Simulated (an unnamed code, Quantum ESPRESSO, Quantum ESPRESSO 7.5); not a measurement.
## 1T-NiTe2, 1 layer in a field-effect set-up

Aim: where the induced charge goes and how the bands change when 1T-NiTe2, 1 layer is doped by a gate.

Program: Quantum ESPRESSO 7.5. Level of theory: plane-wave DFT, PBE, GBRV ultrasoft pseudopotentials (geometry by the unnamed code with PAW datasets; geometry under PBE). Results are calculated unless marked as measured.

## Step 1: The starting structure

The cell holds 3 atoms: 2 Te and 1 Ni. Its edges and angles: a = 3.780 Å, b = 3.780 Å, c = 24.504 Å, α = 90.0°, β = 90.0°, γ = 120.0°. It derives from NiTe2. Vacuum lies along c.

This run has no spin polarisation, although Ni can carry a moment. A spin-polarised state was not tried and may lie lower.

## Step 2: Geometry from the unnamed code

The geometry comes first, from a plane-wave PAW code, so that the later runs on this slab share one structure.

Input file input.yaml:

```yaml
crystal:
  lattice:
    - [3.78, 0.0, 0.0]
    - [-1.89, 3.2735760263, 0.0]
    - [0.0, 0.0, 24.503961661]
  atoms:
    - { symbol: Te, position: [0.6666666667, 0.3333333333, 0.4489070034] }
    - { symbol: Ni, position: [0.0, 0.0, 0.5] }
    - { symbol: Te, position: [0.3333333333, 0.6666666667, 0.5510929966] }
kpoints:
  mp_grid: { grid: [12, 12, 1] }
hamiltonian:
  xc: pbe
scf:
  occupations: { method: fermi_dirac, width: 0.05 }
  convergence: { dr2_threshold: 1.0e-08 }
efield:
  axis: 3
  dipole_correction: true
  ramp_position: 0.97
  ramp_width: 0.04
relax:
  f_tol: 0.01
  cell: { fix: [c, alpha, beta] }
output:
  write_potential: true
  write_density: true
  volumetric_format: npy
```

Started as:

```console
dft run input.yaml --threads 4 --pin off --max-ram 8192MiB --backend cpu --events-out ev --progress --plain --runs-dir out
```

Numbers of over 12 decimals in the logs are rounded to 6 here.

Output:

```text
Warning: relax.cell: scf.convergence.dr2_threshold = 1e-8 eV is looser than the 3e-10 eV advised for a relaxation that steers and ends on the stress (1e-10 eV for each atom of the cell: 3). What an SCF threshold leaves in a stress goes as its square root, and in the free energy as the threshold itself, and one threshold admits the most on a small cell: [figures from the program's tests cut] Set scf.convergence.dr2_threshold to 3e-10 eV or tighter. The threshold is an SCF's pass mark: one that does not reach it within its budget of iterations ends unconverged, or closes short of it on a stop that the run arms, and scf.convergence.dr2_threshold's page says what that costs each kind of run
Engine: dft, aarch64-unknown-linux-gnu
Pseudopotentials: kind: paw
Pseudopotential: Te, paw, valence charge 16, recommended cutoff 420 eV (normal), Te.paw
Pseudopotential: Ni, paw, valence charge 18, recommended cutoff 420 eV (normal), Ni.paw
Functional definition: PBE
  parameter kappa = 0.804
  parameter beta = 0.066725
  exchange = pbe_x(kappa = kappa, mu = beta*pi^2/3)
  correlation = pbe_c(beta = beta)
Crystal: 3 atoms, lattice volume = 303.215 Å³
Basis set: ecut = 420 eV, 5925 PW (Γ), exchange–correlation on 54×54×360 points (8 copies of the dense FFT grid, shifted against one another)
Bands: 30, of which v1, the nominal top of the filled ones, is band 25 counted from 1 (24 counted from 0)
Symmetry: 6 space group operations
k-points: 19 of 144 (time reversal used)
Non-local potential: Te, projectors of the file, l = 0: 2, l = 1: 2, l = 2: 2, l = 3: 2
Non-local potential: Ni, projectors of the file, l = 0: 3, l = 1: 2, l = 2: 3, l = 3: 1
PAW form: soft (Blöchl's): semilocal exchange-correlation on the pseudo side does not see the compensation charge
PAW one-centre angular grid: Te, 590 points (default); XC on 64 Gauss nodes
PAW one-centre angular grid: Ni, 590 points (default); XC on 64 Gauss nodes
Initial density: superposition of atomic densities (neutral atoms: chi_scale 0, normalization atom), corrected by the library's trained network
Initial wavefunctions: pseudopotential atomic-orbital guess
Functional: x = pbe(κ = 0.804, μ = 0.219515), c = pbe(β = 0.066725)
SCF iter   1: F=—  HF=-19799.977898 eV  |F-HF|=—  |Δ(HF+E_count)|=         —  Δρ=3.69e-3  dr2=3.63e-2  ethr=1.77e-3  p=-0.000 e·Å  D=-5.02e-6 V/Å  ΔV_dip=0.00 eV  dr2_dipole=6.43e-8  V_vac-E_F(+/−)=4.34/4.34 eV  ⟨swp⟩=9.9  Hψ=3093  notcnv=0
efield: sawtooth ramp at fractional position 0.9700 (set: `efield.ramp_position`, or a place that a band, a saddle search or an elastic batch's reference lends), width 0.0400; the density the first Hamiltonian is built on has a dipole p = -0.000 e·Å; the dipole correction subtracts the counter field D = -5.02e-6 V/Å, which shifts the + side's vacuum level by +0.00 eV against the − side's; the planar-averaged density in the ramp window peaks in size at 1.1e-5 e/Å³
preconditioner: auto → LDOS  [insulator: Δε(μ)=0.166 eV  Ē_g=7.900 eV  σ=0.050 eV  W_gap=0.61  n_scr=44 (ndim 8)  ℏωp=10.0 eV  f_vac=0.738  D(μ)=0.76/eV (n_scr^D=4)  ε∞_Penn≈2.6  β→1.0]
SCF iter   2: F=—  HF=-19799.983575 eV  |F-HF|=—  |Δ(HF+E_count)|=   5.68e-3  Δρ=6.94e-3  dr2=1.21e-1  ethr=7.26e-5  p=0.000 e·Å  D=5.44e-5 V/Å  ΔV_dip=-0.00 eV  dr2_dipole=4.12e-7  V_vac-E_F(+/−)=4.39/4.39 eV  ⟨swp⟩=4.2  Hψ=1533  notcnv=0  defer=1
SCF iter   3: F=—  HF=-19799.975914 eV  |F-HF|=—  |Δ(HF+E_count)|=   7.66e-3  Δρ=2.11e-3  dr2=8.83e-3  ethr=7.26e-5  p=0.000 e·Å  D=6.54e-6 V/Å  ΔV_dip=-0.00 eV  dr2_dipole=1.96e-8  V_vac-E_F(+/−)=4.32/4.32 eV  ⟨swp⟩=2.5  Hψ=815  notcnv=0  defer=1
SCF iter   4: F=—  HF=-19799.975055 eV  |F-HF|=—  |Δ(HF+E_count)|=   8.59e-4  Δρ=2.97e-4  dr2=3.26e-4  ethr=1.77e-5  p=-0.000 e·Å  D=-7.79e-6 V/Å  ΔV_dip=0.00 eV  dr2_dipole=4.66e-9  V_vac-E_F(+/−)=4.32/4.32 eV  ⟨swp⟩=2.0  Hψ=773  notcnv=0  defer=1
SCF iter   5: F=—  HF=-19799.975025 eV  |F-HF|=—  |Δ(HF+E_count)|=   3.06e-5  Δρ=1.10e-4  dr2=2.79e-5  ethr=6.52e-7  p=-0.000 e·Å  D=-3.91e-6 V/Å  ΔV_dip=0.00 eV  dr2_dipole=1.97e-11  V_vac-E_F(+/−)=4.33/4.32 eV  ⟨swp⟩=2.9  Hψ=1003  notcnv=0  defer=1
SCF iter   6: F=—  HF=-19799.975020 eV  |F-HF|=—  |Δ(HF+E_count)|=   4.97e-6  Δρ=8.71e-6  dr2=3.49e-7  ethr=5.57e-8  p=-0.000 e·Å  D=-4.05e-6 V/Å  ΔV_dip=0.00 eV  dr2_dipole=4.26e-14  V_vac-E_F(+/−)=4.33/4.32 eV  ⟨swp⟩=2.0  Hψ=703  notcnv=0  defer=1
SCF iter   7: F=—  HF=-19799.974969 eV  |F-HF|=—  |Δ(HF+E_count)|=   5.03e-5  Δρ=5.15e-6  dr2=9.37e-8  ethr=6.98e-10  p=-0.000 e·Å  D=-4.16e-6 V/Å  ΔV_dip=0.00 eV  dr2_dipole=3.42e-12  V_vac-E_F(+/−)=4.33/4.33 eV  ⟨swp⟩=3.3  Hψ=1129  notcnv=0  defer=1
SCF iter   8: F=—  HF=-19799.974969 eV  |F-HF|=—  |Δ(HF+E_count)|=   8.42e-8  Δρ=3.78e-6  dr2=3.51e-8  ethr=1.87e-10  p=-0.000 e·Å  D=-3.94e-6 V/Å  ΔV_dip=0.00 eV  dr2_dipole=2.04e-12  V_vac-E_F(+/−)=4.33/4.33 eV  ⟨swp⟩=1.7  Hψ=607  notcnv=0  defer=1
SCF iter   9: F=-19799.974969 eV  HF=-19799.974969 eV  |F-HF|=1.29e-8  |Δ(HF+E_count)|=   4.51e-9  Δρ=2.49e-7  dr2=1.52e-10  ethr=2.00e-11  p=-0.000 e·Å  D=-4.06e-6 V/Å  ΔV_dip=0.00 eV  dr2_dipole=9.12e-14  V_vac-E_F(+/−)=4.33/4.33 eV  ⟨swp⟩=7.9  Hψ=3715  notcnv=0
SCF 1 converged in 9 iterations: F = -19799.974969 eV  dr2 = 1.52e-10
  greatest PAW one-centre occupation: 1.000 electrons in one spin orbital (limit 2), on the Ni atom at site 1 (counted from 0), in its partial waves of l = 1
relax step   1: F+E_penalty+E_count = -19799.97496949 eV  Δ(F+E_penalty+E_count) = +0.000e0 eV  max|allowed force component| = 1.059e0 eV/Å  Δτ_max = 0.0000 Å  P = +1.353 GPa  Ω = 303.215 Å³  fix = [c, alpha, beta]  reactions: c +1.402 GPa  (9 SCF iters, accepted)
Crystal: 3 atoms, lattice volume = 302.002 Å³
Initial density: handed on by an earlier stage of this run
Initial wavefunctions: those handed on with the density
iter 1 solved again at ethr=1.36e-4 eV; its pass at ethr=3.10e-3 eV (dr2=6.81e-2 eV) is discarded
SCF iter   1: F=—  HF=-19800.053759 eV  |F-HF|=—  |Δ(HF+E_count)|=         —  Δρ=6.01e-3  dr2=6.59e-2  ethr=1.36e-4  p=-0.000 e·Å  D=-3.69e-6 V/Å  ΔV_dip=0.00 eV  dr2_dipole=7.24e-15  V_vac-E_F(+/−)=4.53/4.53 eV  ⟨swp⟩=1.7  Hψ=3188  notcnv=0
[...]
SCF iter   7: F=—  HF=-19800.089865 eV  |F-HF|=—  |Δ(HF+E_count)|=   4.76e-5  Δρ=4.25e-6  dr2=1.01e-7  ethr=1.10e-9  p=-0.000 e·Å  D=-1.84e-6 V/Å  ΔV_dip=0.00 eV  dr2_dipole=4.66e-13  V_vac-E_F(+/−)=4.47/4.47 eV  ⟨swp⟩=2.5  Hψ=814  notcnv=0
SCF iter   8: F=-19800.089865 eV  HF=-19800.089865 eV  |F-HF|=1.31e-7  |Δ(HF+E_count)|=   2.12e-8  Δρ=9.58e-7  dr2=2.43e-9  ethr=2.00e-11  p=-0.000 e·Å  D=-1.89e-6 V/Å  ΔV_dip=0.00 eV  dr2_dipole=6.17e-14  V_vac-E_F(+/−)=4.47/4.47 eV  ⟨swp⟩=7.8  Hψ=3822  notcnv=0
SCF 3 converged in 8 iterations: F = -19800.089865 eV  dr2 = 2.43e-9
relax step   3: F+E_penalty+E_count = -19800.08986509 eV  Δ(F+E_penalty+E_count) = -4.266e-2 eV  max|allowed force component| = 1.206e-1 eV/Å  Δτ_max = 0.0659 Å  P = -0.093 GPa  Ω = 302.810 Å³  energy of the carried Pulay correction = +2.048e-5 eV  fix = [c, alpha, beta]  reactions: c -0.175 GPa  (8 SCF iters, accepted)
[...]
relax step   4: F+E_penalty+E_count = -19800.09140342 eV  Δ(F+E_penalty+E_count) = -1.538e-3 eV  max|allowed force component| = 6.850e-2 eV/Å  Δτ_max = 0.0293 Å  P = +0.064 GPa  Ω = 305.048 Å³  energy of the carried Pulay correction = -9.229e-5 eV  fix = [c, alpha, beta]  reactions: c +0.098 GPa  (8 SCF iters, accepted)
[...]
relax step   5: F+E_penalty+E_count = -19800.09198994 eV  Δ(F+E_penalty+E_count) = -5.865e-4 eV  max|allowed force component| = 1.689e-3 eV/Å  Δτ_max = 0.0099 Å  P = +0.003 GPa  Ω = 304.406 Å³  energy of the carried Pulay correction = -6.002e-5 eV  fix = [c, alpha, beta]  reactions: c -0.002 GPa  (6 SCF iters, accepted)
Initial wavefunctions: pseudopotential atomic-orbital guess (no wavefunctions were taken with the density)
iter 1 solved again at ethr=2.67e-6 eV; its pass at ethr=3.10e-3 eV (dr2=1.33e-3 eV) is discarded
SCF iter   1: F=—  HF=-19800.091181 eV  |F-HF|=—  |Δ(HF+E_count)|=         —  Δρ=4.24e-5  dr2=1.62e-7  ethr=2.67e-6  p=-0.000 e·Å  D=-1.48e-6 V/Å  ΔV_dip=0.00 eV  dr2_dipole=1.88e-12  V_vac-E_F(+/−)=4.45/4.45 eV  ⟨swp⟩=3.1  Hψ=4330  notcnv=0
efield: sawtooth ramp at fractional position 0.9700 (set: `efield.ramp_position`, or a place that a band, a saddle search or an elastic batch's reference lends), width 0.0400; the density the first Hamiltonian is built on has a dipole p = -0.000 e·Å; the dipole correction subtracts the counter field D = -1.48e-6 V/Å, which shifts the + side's vacuum level by +0.00 eV against the − side's; the planar-averaged density in the ramp window peaks in size at 3.8e-6 e/Å³
eigensolver tolerance schedule: the retry pair's looser diagonalisation over-reported the residual by 8225.83 of it (diagonalisation noise at an unbounded share of the residual, at the tolerance the schedule requests for it); recorded, not acted on — ethr = c·dr2/N_el stays at c = 1.0e-1
preconditioner: auto → LDOS  [insulator: Δε(μ)=0.147 eV  Ē_g=7.628 eV  σ=0.050 eV  W_gap=0.63  n_scr=44 (ndim 8)  ℏωp=10.0 eV  f_vac=0.729  D(μ)=1.23/eV (n_scr^D=6)  ε∞_Penn≈2.7  β→1.0]
SCF iter   2: F=—  HF=-19800.092041 eV  |F-HF|=—  |Δ(HF+E_count)|=   8.61e-4  Δρ=8.66e-6  dr2=1.71e-7  ethr=3.24e-10  p=-0.000 e·Å  D=-1.81e-6 V/Å  ΔV_dip=0.00 eV  dr2_dipole=2.19e-12  V_vac-E_F(+/−)=4.45/4.45 eV  ⟨swp⟩=4.1  Hψ=1715  notcnv=0
SCF iter   3: F=—  HF=-19800.092041 eV  |F-HF|=—  |Δ(HF+E_count)|=   1.73e-8  Δρ=7.72e-6  dr2=1.17e-7  ethr=3.24e-10  p=-0.000 e·Å  D=-1.53e-6 V/Å  ΔV_dip=0.00 eV  dr2_dipole=1.49e-13  V_vac-E_F(+/−)=4.45/4.45 eV  ⟨swp⟩=2.0  Hψ=1052  notcnv=0
SCF iter   4: F=—  HF=-19800.092040 eV  |F-HF|=—  |Δ(HF+E_count)|=   1.78e-6  Δρ=2.58e-6  dr2=1.57e-8  ethr=2.34e-10  p=-0.000 e·Å  D=-1.47e-6 V/Å  ΔV_dip=0.00 eV  dr2_dipole=2.52e-14  V_vac-E_F(+/−)=4.45/4.45 eV  ⟨swp⟩=1.3  Hψ=581  notcnv=0
SCF iter   5: F=-19800.092041 eV  HF=-19800.092041 eV  |F-HF|=7.21e-9  |Δ(HF+E_count)|=   1.78e-6  Δρ=3.36e-7  dr2=2.85e-10  ethr=2.00e-11  p=-0.000 e·Å  D=-1.51e-6 V/Å  ΔV_dip=0.00 eV  dr2_dipole=2.31e-14  V_vac-E_F(+/−)=4.45/4.45 eV  ⟨swp⟩=14.1  Hψ=4107  notcnv=0
SCF 6 converged in 5 iterations: F = -19800.092041 eV  dr2 = 2.85e-10
relax step   6: F+E_penalty+E_count = -19800.09204133 eV  Δ(F+E_penalty+E_count) = -5.139e-5 eV  max|allowed force component| = 1.696e-3 eV/Å  Δτ_max = 0.0000 Å  P = +0.003 GPa  Ω = 304.406 Å³  fix = [c, alpha, beta]  reactions: c -0.002 GPa  stress off target by 5.64e-3 GPa on what of the cell is left free  SCF on the basis re-selected at this cell (its energy is not comparable with the rows above)  (5 SCF iters)
basis re-selected at this cell: Δ(F+E_penalty+E_count) = -5.139e-5 eV, ΔP = -0.001 GPa vs the last step (what re-selecting the basis moved, of the pressure what is left beyond the Pulay correction that the steps carried, after the strain that the cell walked since its last selection, with what the two solves' SCF thresholds leave and, on support functions, any second-order correction that the steps lacked; it is no m [...]
SCF converged after 5 iterations
Free energy (F): -19800.092041 eV
Harris-Foulkes:  -19800.092041 eV  (|F-HF|=7.21e-9)
Internal energy: -19800.080893 eV  (E = F + TS)
E sigma→0 (E₀):  -19800.086467 eV
Entropy (-TS):   -0.011149 eV (-3.716 meV/atom)
Fermi energy:    -0.677914 eV
Dipole field:    D = -0.000002 V/Å  (p = -0.000003 e·Å, saw-weighted, corrected)
Work function:   Φ+ = 4.4541 eV   Φ− = 4.4540 eV
Levels:          The Fermi level and band energies are counted from a zero that moves with the ramp; work functions are not
--- Per-component energies (eV) ---
  E_band       = -1467.645538
  E_kinetic    = 644.335930
  E_local      = -58101.138970  (includes V_loc(G=0)·N_el)
  E_nonlocal   = 15.862204
  E_hartree    = 28789.263892
  E_xc         = -332.985738
  E_vxc        = -317.081622  (∫ρ·V_xc dr)
  E_paw        = -10956.062060  (= ΣΔE_a)
  E_vpaw       = -1288.151715  (= ΣTr[D̂ρ^β])
  E_aug_tail   = 0.000109  (compensation charges beyond the density's cutoff)
  E_efield     = 0.000000  (sawtooth field / dipole correction)
  E_vefield    = 0.000021  (∫n·V_field dr)
  E_ewald      = 20140.643742
  E_smearing   = -0.011149  (= −TS)
  E_closure    = -0.000000  (closes the sum)
  Σ components = -19800.092041   (vs F -19800.092041, Δ=0.00e0)
--- Forces (eV/Å), atoms counted from 1 ---
  atom   1  Te     0.00000000    -0.00000000     0.00169542
  atom   2  Ni    -0.00000000    -0.00000000     0.00000026
  atom   3  Te     0.00000000     0.00000000    -0.00169574
  max |Σ_I F_I| component: 6.38e-8 eV/Å
--- Stress (GPa, compression-positive) ---
        0.005639      -0.000000       0.000000
        0.000000       0.005639      -0.000000
        0.000000      -0.000000      -0.002360
  P = ⅓ Tr σ = 0.0030 GPa (0.030 kbar)
--- Band table (eV; the first three rows and the last of 19) ---
  k-point 0: bands = [... 21 lower, -2.4659, -1.4767, -0.3039, -0.3039, 0.8629, 0.8629, 3.0575, 3.3464, ... 1 higher]
  k-point 1: bands = [... 21 lower, -2.5154, -1.3682, -0.8226, -0.5014, 0.4395, 0.8560, 3.1847, 3.4619, ... 1 higher]
  k-point 2: bands = [... 21 lower, -2.6812, -1.7045, -1.0972, -0.9650, -0.3534, 0.8098, 3.4711, 3.6820, ... 1 higher]
  k-point 18: bands = [... 21 lower, -3.5696, -2.9490, -2.4101, -2.4101, -0.3955, -0.3955, 3.7227, 5.6488, ... 1 higher]
--- Relaxed structure (5 steps of the walk, 5 accepted, 1 SCFs on fresh bases) ---
  F+E_penalty+E_count = -19800.09204133 eV   max|allowed force component| = 1.696e-3 eV/Å   (the final SCF, on the basis selected at the relaxed cell)
  cell:  # Å, volume = 304.4058 Å³
    - [3.787416, 2.744409268302253e-19, 0]
    - [-1.893708, 3.279998, 0]
    - [0, 0, 24.503961661]
  atoms:
    - { symbol: Te, position: [0.666667, 0.333333, 0.444447] }
    - { symbol: Ni, position: [0, 0, 0.500000] }
    - { symbol: Te, position: [0.333333, 0.666667, 0.555553] }
```

Wall time 21 s (4 threads of Arm Neoverse V2, shared host); peak memory 0.66 GiB; 80 s of CPU time.

Relaxation path:

| step | energy less that of the first step (eV) | largest force component (eV/Å) | pressure (GPa) | volume (Å³) |
| --- | --- | --- | --- | --- |
| 1 | 0.0000 | 1.0591 | 1.35 | 303.21 |
| 2 | -0.0722 | 0.5226 | -0.68 | 302.00 |
| 3 | -0.1149 | 0.1206 | -0.09 | 302.81 |
| 4 | -0.1164 | 0.0685 | 0.06 | 305.05 |
| 5 | -0.1170 | 0.0017 | 0.00 | 304.41 |
| 6* | -0.1171 | 0.0017 | 0.00 | 304.41 |

Relaxation steps marked * repeat the geometry before them on a plane-wave basis chosen anew for their cell, so energy and pressure can jump there.

Forces are held to the 6 operations that the run works with; a distortion that breaks them can't arise in this run.

| cell as run | before | after | change |
| --- | --- | --- | --- |
| a (Å) | 3.780 | 3.787 | +0.2 % |
| b (Å) | 3.780 | 3.787 | +0.2 % |

The atoms that moved most (Å, along periodic axes as changes of fractional coordinates times the final cell, across vacuum about the mean position):

| atom | dx | dy | dz | length |
| --- | --- | --- | --- | --- |
| Te3 | 0.000 | 0.000 | 0.109 | 0.109 |
| Te1 | 0.000 | 0.000 | -0.109 | 0.109 |

The relaxed structure:

```xyz
3
Lattice="3.7874 0.0000 0.0000 -1.8937 3.2800 0.0000 0.0000 0.0000 24.5040" Properties=species:S:1:pos:R:3
Te    1.8937    1.0933   10.8907
Ni    0.0000    0.0000   12.2520
Te    0.0000    2.1867   13.6133
```

Numbers from this step:

| Quantity | Value |
| --- | --- |
| free energy | -19800.0920 eV |
| energy at zero smearing | -19800.0865 eV |
| smearing term TS | 0.01115 eV |
| Fermi energy | -0.6779 eV |
| symmetry operations | 6 |
| work function of the upper face | 4.454 eV |
| work function of the lower face | 4.454 eV |
| dipole along the normal | -2.82e-6 e·Å |

(Part 1 of 7 ends here.)

[Logs are printed without paths, hosts, clocks, repeated set-up lines and the standing remarks that a program may print on its own settings, such as how far it seeks lower states.]

[Hosts, paths, dates, database ids (printed as entryN), source tags and the programs' standing remarks are cut or masked in the printed files.]

[Maps of the electrostatic potential energy from the unnamed code leave out the sawtooth potential of an applied field or a dipole correction, so their vacuum need not be flat; planar profiles and work functions include it.]
